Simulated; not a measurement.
# From LDA to G0W0: Si5H4C5 (hydrogen-terminated (110) film, 5 layers)

Aim: the quasiparticle gap of Si5H4C5 (hydrogen-terminated (110) film, 5 layers), starting from LDA.

Calculated with an electronic-structure code; LDA, then G0W0 on it, plane waves, PAW.

## Step 1: The starting structure

The cell holds 14 atoms: 5 Si, 5 C and 4 H. Its edges and angles: a = 3.083 Å, b = 4.360 Å, c = 40.300 Å, α = 90.0°, β = 90.0°, γ = 90.0°. It derives from SiC. Vacuum lies along c.

The structure was relaxed with LDA (ions only). The runs that relaxed it are not among those shown. The Coulomb interaction is cut off across the vacuum.

## Step 2: The LDA band structure

Levels along a band path, at the cheap level, show where the edges lie and whether the meshes to come will hold them.

This step: DFT, LDA, plane waves, PAW; PAW set soft_1.

Contents of input.yaml:

```yaml
crystal:
  lattice:
    - [3.082985566, 0.0, 0.0]
    - [0.0, 4.36, 0.0]
    - [0.0, 0.0, 40.3]
  atoms:
    - { symbol: Si, position: [1.0, 0.0036995783, 0.4246430221] }
    - { symbol: C, position: [1.0, 0.7498185438, 0.4621094715] }
    - { symbol: Si, position: [0.5, 0.5021716496, 0.4621514782] }
    - { symbol: C, position: [0.5, 0.2439109964, 0.4250771362] }
    - { symbol: Si, position: [0.0, 0.0017700295, 0.5] }
    - { symbol: C, position: [1.0, 0.7498185438, 0.5378905285] }
    - { symbol: Si, position: [0.5, 0.5021716496, 0.5378485218] }
    - { symbol: C, position: [0.5, 0.2505035906, 0.5] }
    - { symbol: Si, position: [1.0, 0.0036995783, 0.5753569779] }
    - { symbol: C, position: [0.5, 0.2439109964, 0.5749228638] }
    - { symbol: H, position: [1.0, 0.8081939934, 0.3937910554] }
    - { symbol: H, position: [0.5, 0.3881005136, 0.4024334518] }
    - { symbol: H, position: [1.0, 0.8081939934, 0.6062089446] }
    - { symbol: H, position: [0.5, 0.3881005136, 0.5975665482] }
  periodic: [true, true, false]
kpoints:
  mp_grid: { grid: [6, 4, 1] }
  band_path:
    path: [[0, 0, 0], [0.5, 0, 0], [0.5, 0.5, 0], [0, 0.5, 0], [0, 0, 0]]
    npoints: 10
hamiltonian:
  xc: lda
  pseudopotentials: { kind: paw, paw: { folder: soft_1 }, xc_functional: pbe }
scf:
  occupations: { method: fermi_dirac, width: 0.02 }
  n_extra_bands: 8
output:
  eigenvalues: true
  write_density: true
  write_potential: true
  elf: true
  volumetric_format: npy
```

Started as:

```console
$ dft run input.yaml --threads 3 --pin off --max-ram 92160MiB --backend cuda --events-out ev --progress --plain --runs-dir out --devices 1 --max-vram 13GiB
```

Numbers of over 12 decimals in the logs are rounded to 6 here.

Output:

```text
scf.n_extra_bands = 8 over 22 filled bands (N_el = 44.0): the run solves 30 bands
GPUs: using 1 of 1 available (devices: 1).
Engine: dft, x86_64-unknown-linux-gnu
Pseudopotentials: kind: paw
Pseudopotential: Si, paw, valence charge 4, recommended cutoff 420 eV (normal), soft_1/Si.paw
Pseudopotential: C, paw, valence charge 4, recommended cutoff 420 eV (normal), soft_1/C.paw
Pseudopotential: H, paw, valence charge 1, recommended cutoff 420 eV (normal), soft_1/H.paw
Functional definition: SPW92
  exchange = slater_x
  correlation = pw_c
device memory: the entry about to start is reckoned to put 3.6 GiB on a device that reports 48.5 GiB free (of which the cap on the GPU budget leaves the run 13.0 GiB)
GPU FFT provider: cuFFT
GPU libraries: cuBLAS 13.8.2, cuFFT 12.4.0, cuSOLVER 12.3.4
Crystal: 14 atoms, lattice volume = 541.705 Å³
Basis set: ecut = 420 eV, 10551 PW (Γ)
Bands: 30, of which v1, the nominal top of the filled ones, is band 22 counted from 1 (21 counted from 0)
Symmetry: 4 space group operations
Space group: Pmm2 (ITA 25), of the structure as read, at distance tolerance 8.2e-5 Å
k-points: 12 of 24 (time reversal used)
Non-local potential: Si, projectors of the file, l = 0: 2, l = 1: 2, l = 2: 1
Non-local potential: C, projectors of the file, l = 0: 2, l = 1: 2, l = 2: 1
Non-local potential: H, projectors of the file, l = 0: 2, l = 1: 1
PAW form: soft (Blöchl's): semilocal exchange-correlation on the pseudo side does not see the compensation charge
PAW frozen core: Si, regenerated for the run's functional, and the local potential with it (the file was generated under x = pbe(κ = 0.804, μ = 0.219515), c = pbe(β = 0.066725))
PAW frozen core: C, regenerated for the run's functional, and the local potential with it (the file was generated under x = pbe(κ = 0.804, μ = 0.219515), c = pbe(β = 0.066725))
PAW one-centre angular grid: Si, 110 points (default); XC on 64 Gauss nodes
PAW one-centre angular grid: C, 110 points (default); XC on 64 Gauss nodes
PAW one-centre angular grid: H, 110 points (default); XC on 64 Gauss nodes
Initial density: superposition of atomic densities (neutral atoms: chi_scale 0, normalization atom)
Initial wavefunctions: pseudopotential atomic-orbital guess
GPU buffer pool allocated for 194400 grid points (all kernels)
GPU transforms: local potential and band sums: pruned to the plane-wave sphere, on 24×30×270
Functional: x = slater, c = lda
SCF iter   1: F=—  HF=-4334.441297 eV  |F-HF|=—  |Δ(HF+E_count)|=         —  Δρ=7.09e-2  dr2=3.43e1  ethr=3.10e-3  ⟨swp⟩=16.9  Hψ=3509  notcnv=0
preconditioner: auto → Resta (q_TF=auto, 1.795 Å⁻¹)  ε∞=1.7  [insulator: Δε(μ)=3.998 eV  Ē_g=12.333 eV  σ=0.020 eV  W_gap=1.00  n_scr=48 (ndim 8)  ℏωp=10.6 eV  f_vac=0.712  D(μ)=0.00/eV (n_scr^D=0)  ε∞_Penn≈1.7  vacuum switching on, ρ_ref=1.1e-2 e/Å³]
SCF iter   2: F=—  HF=-4323.800618 eV  |F-HF|=—  |Δ(HF+E_count)|=    1.06e1  Δρ=2.30e-2  dr2=1.81e0  ethr=3.10e-3  ⟨swp⟩=6.8  Hψ=1365  notcnv=0  defer=36
SCF iter   3: F=—  HF=-4323.314280 eV  |F-HF|=—  |Δ(HF+E_count)|=   4.86e-1  Δρ=9.78e-3  dr2=3.84e-1  ethr=3.10e-3  ⟨swp⟩=3.9  Hψ=828  notcnv=0  defer=36
SCF iter   4: F=—  HF=-4323.267801 eV  |F-HF|=—  |Δ(HF+E_count)|=   4.65e-2  Δρ=4.33e-3  dr2=2.60e-1  ethr=8.73e-4  ⟨swp⟩=6.8  Hψ=887  notcnv=0  defer=45
SCF iter   5: F=—  HF=-4323.206841 eV  |F-HF|=—  |Δ(HF+E_count)|=   6.10e-2  Δρ=1.01e-3  dr2=1.53e-2  ethr=5.90e-4  ⟨swp⟩=4.8  Hψ=710  notcnv=0  defer=39
SCF iter   6: F=—  HF=-4323.207161 eV  |F-HF|=—  |Δ(HF+E_count)|=   3.20e-4  Δρ=3.46e-4  dr2=5.83e-4  ethr=3.49e-5  ⟨swp⟩=5.5  Hψ=1041  notcnv=0  defer=40
SCF iter   7: F=—  HF=-4323.207055 eV  |F-HF|=—  |Δ(HF+E_count)|=   1.05e-4  Δρ=1.16e-4  dr2=1.06e-4  ethr=1.32e-6  ⟨swp⟩=4.2  Hψ=1137  notcnv=0  defer=36
SCF iter   8: F=—  HF=-4323.207061 eV  |F-HF|=—  |Δ(HF+E_count)|=   5.65e-6  Δρ=2.82e-5  dr2=4.69e-6  ethr=2.41e-7  ⟨swp⟩=2.9  Hψ=811  notcnv=0  defer=36
SCF iter   9: F=—  HF=-4323.207039 eV  |F-HF|=—  |Δ(HF+E_count)|=   2.22e-5  Δρ=6.34e-6  dr2=2.63e-7  ethr=1.07e-8  ⟨swp⟩=3.0  Hψ=739  notcnv=0  defer=36
SCF iter  10: F=-4323.207039 eV  HF=-4323.207039 eV  |F-HF|=3.89e-9  |Δ(HF+E_count)|=   4.90e-8  Δρ=1.57e-6  dr2=1.52e-8  ethr=2.27e-10  ⟨swp⟩=28.2  Hψ=3079  notcnv=0
SCF 1 converged in 10 iterations: F = -4323.207039 eV  dr2 = 1.52e-8
  greatest PAW one-centre occupation: 0.644 electrons in one spin orbital (limit 2), on the C atom at site 9 (counted from 0), in its partial waves of l = 0
device memory: the entry about to start is reckoned to put 4.2 GiB on a device that reports 58.0 GiB free (of which the cap on the GPU budget leaves the run 13.0 GiB)
NSCF: frozen V_eff on 41 k-points
WARN: The output density's exchange-correlation potential varies sharply where the density is thin. Do not read a vacuum level from v_tot or v_xc, or from such a field of the output density. On a cell that repeats whose density bears no net charge and no dipole along the vacuum's axis use v_es (v_loc + v_h of the components); under efield.dipole_correction with no amplitude use v_es + v_field, which holds any externa [...]
SCF converged after 10 iterations
Free energy (F): -4323.207039 eV
Harris-Foulkes:  -4323.207039 eV  (|F-HF|=3.89e-9)
Internal energy: -4323.207039 eV  (E = F + TS)
E sigma→0 (E₀):  -4323.207039 eV
Fermi energy:    -4.330781 eV
--- Per-component energies (eV) ---
  E_band       = -485.449273
  E_kinetic    = 719.417008
  E_local      = -95302.972825  (includes V_loc(G=0)·N_el)
  E_nonlocal   = 239.819220
  E_hartree    = 47251.016555
  E_xc         = -557.651809
  E_vxc        = -586.866423  (∫ρ·V_xc dr)
  E_paw        = -2890.614650  (= ΣΔE_a)
  E_vpaw       = -56.869314  (= ΣTr[D̂ρ^β])
  E_aug_tail   = -0.003722  (compensation charges beyond the density's cutoff)
  E_ewald      = 46217.047367
  E_core_change = 0.735816  (= ΣΔE_core)
  E_smearing   = -0.000000  (= −TS)
  E_closure    = 0.000000  (closes the sum)
  Σ components = -4323.207039   (vs F -4323.207039, Δ=0.00e0)
--- Band table (eV; the first three rows and the last of 12) ---
  k-point 0: bands = [... 18 lower, -5.8747, -5.7843, -5.6722, -5.3389, -3.1859, -1.6698 (-1.6698°), -1.2721 (-1.2721°), -0.8132 (-0.8133°), ... 4 higher]
  k-point 1: bands = [... 18 lower, -6.0553, -5.9615, -5.9567, -5.9347, -2.5458, -1.1787 (-1.1787°), -0.8457 (-0.8457°), -0.4645 (-0.4645°), ... 4 higher]
  k-point 2: bands = [... 18 lower, -6.5740, -6.5656, -6.3543, -6.3312, -1.0627, -0.6925, -0.4578, -0.1477, ... 4 higher]
  k-point 11: bands = [... 18 lower, -7.1649, -6.8662, -6.7613, -6.7611, -0.4015, -0.2483, -0.1159, 0.2289, ... 4 higher]
  ° read free of the cell's end (the report's vacuum.weakly_bound_levels)
  °? not known for the slab's own: over its row's bound_up_to_ev there, or no deeper under its free states than its continued_xc_part_ev in size
```

The job ended after 12 s (1 × NVIDIA H100 80GB HBM3 (shared by 6 runs) with 3 threads of AMD EPYC 7R13 (Zen 3), shared host; peak memory 1.1 GiB).

Numbers from this step:

- filled bands: 22
- gap: 2.016 eV
- valence top at: Γ
- conduction bottom at: X
- least direct gap: 2.153 eV
- cell height: 40.3 Å
- thickness between outer atoms: 8.560 Å
- ionisation potential (top face): 5.339 eV
- electron affinity (top face): 3.323 eV

The gap is indirect, with the least direct gap 0.14 eV higher.

The electronic bands at the labelled points (eV, zero at the top of the highest nominally filled band):

| point | band 19 | band 20 | band 21 | band 22 | band 23 | band 24 | band 25 | band 26 |
| --- | --- | --- | --- | --- | --- | --- | --- | --- |
| Γ | -0.54 | -0.45 | -0.33 | 0.00 | 2.15 | 3.67 | 4.07 | 4.53 |
| halfway | -2.04 | -1.95 | -1.49 | -0.63 | 3.76 | 3.86 | 4.06 | 5.06 |
| X | -2.97 | -2.82 | -1.85 | -1.63 | 2.02 | 2.57 | 3.72 | 4.75 |
| halfway | -2.33 | -2.09 | -1.80 | -1.53 | 3.30 | 3.43 | 4.04 | 4.52 |
| S | -1.83 | -1.53 | -1.42 | -1.42 | 4.94 | 5.09 | 5.22 | 5.57 |
| halfway | -1.48 | -1.33 | -1.26 | -1.16 | 5.03 | 5.33 | 5.57 | 5.75 |
| Y | -1.24 | -1.23 | -1.02 | -0.99 | 4.28 | 4.65 | 4.88 | 5.19 |
| halfway | -0.72 | -0.62 | -0.62 | -0.60 | 2.79 | 4.16 | 4.49 | 4.87 |
| Γ | -0.54 | -0.45 | -0.33 | 0.00 | 2.15 | 3.67 | 4.07 | 4.53 |

ELF in the cb plane at fractional x = 0.000, with atoms of Si and C and H within 0.2 Å of it. It is the smooth field of the valence electrons, not physical close to the nuclei.

Values in units of 1e-1, 6 rows by 16 columns, each cell a mean:
```
0.0 0.0 0.0 0.0 0.1 4.2 9.7 9.9 5.7 8.3 7.8 5.2 8.2 7.7 5.6 9.2
0.0 0.0 0.0 0.0 0.1 4.0 9.6 9.8 5.2 6.3 4.4 4.5 6.4 4.1 5.2 8.8
0.0 0.0 0.0 0.0 0.0 0.5 3.2 3.5 0.7 4.5 6.1 1.1 4.1 6.2 1.4 2.2
0.0 0.0 0.0 0.0 0.0 0.0 0.0 0.2 0.7 1.0 1.5 0.7 1.0 1.6 0.7 0.4
0.0 0.0 0.0 0.0 0.0 0.0 0.1 1.1 3.1 1.7 1.0 3.0 1.8 0.9 3.1 2.0
0.0 0.0 0.0 0.0 0.0 0.6 3.9 5.4 2.9 3.7 4.2 2.8 3.7 4.2 2.9 4.3
```
Columns run along c (16.0 Å, from fractional 0.22 to 0.61 of the cell), rows up along b (4.4 Å). Atoms in or near the plane, at fractional coordinates: Si at (0.42, 0.00), C at (0.46, 0.75), Si at (0.50, 0.00), C at (0.54, 0.75), Si at (0.58, 0.00), H at (0.39, 0.81), H at (0.61, 0.81).

Electrostatic potential energy in the cb plane at fractional x = 0.000, with atoms of Si and C and H within 0.2 Å of it. With pseudopotentials it is smooth inside the atoms' cores, unlike the true potential.

Ten even steps from '0' (-42 eV) to '9' (0 eV), each cell a mean:
```
87413137776022167772130578999999999999999999
32642363015522551046324514999999999999999999
43788870004888830017888735999999999999999999
99999983016999861048999999999999999999999999
99999998779999987789999999999999999999999999
99999999999999999999999999999999999999999999
99999999999999999999999999999999999999999999
99998899999988999999889999999999999999999999
99865688998755789987656899999999999999999999
98510048987200278874001689999999999999999999
98327227885064168871371489999999999999999999
```
Columns run along c (16.0 Å, from fractional 0.39 to 0.78 of the cell; values clipped at the 3rd and 97th percentile), rows up along b (4.4 Å). Atoms in or near the plane, at fractional coordinates: Si at (0.42, 0.00), C at (0.46, 0.75), Si at (0.50, 0.00), C at (0.54, 0.75), Si at (0.58, 0.00), H at (0.39, 0.81), H at (0.61, 0.81).

(Part 1 of 2 ends here.)

[Paths, hosts, dates, memory and timing lines, banners, echoed tables and standing remarks are left out of the program output.]

[Logs are printed without paths, hosts, clocks, repeated set-up lines and the standing remarks that a program may print on its own settings, such as how far it seeks lower states.]

[Runs of the session that timed out or met a known fault of the program may be left out.]

[Cells called generated may have been cut or substituted from an entry of the Crystallography Open Database or the Materials Project.]

[Hosts, paths, dates, database ids (printed as entryN), source tags and the programs' standing remarks are cut or masked in the printed files.]
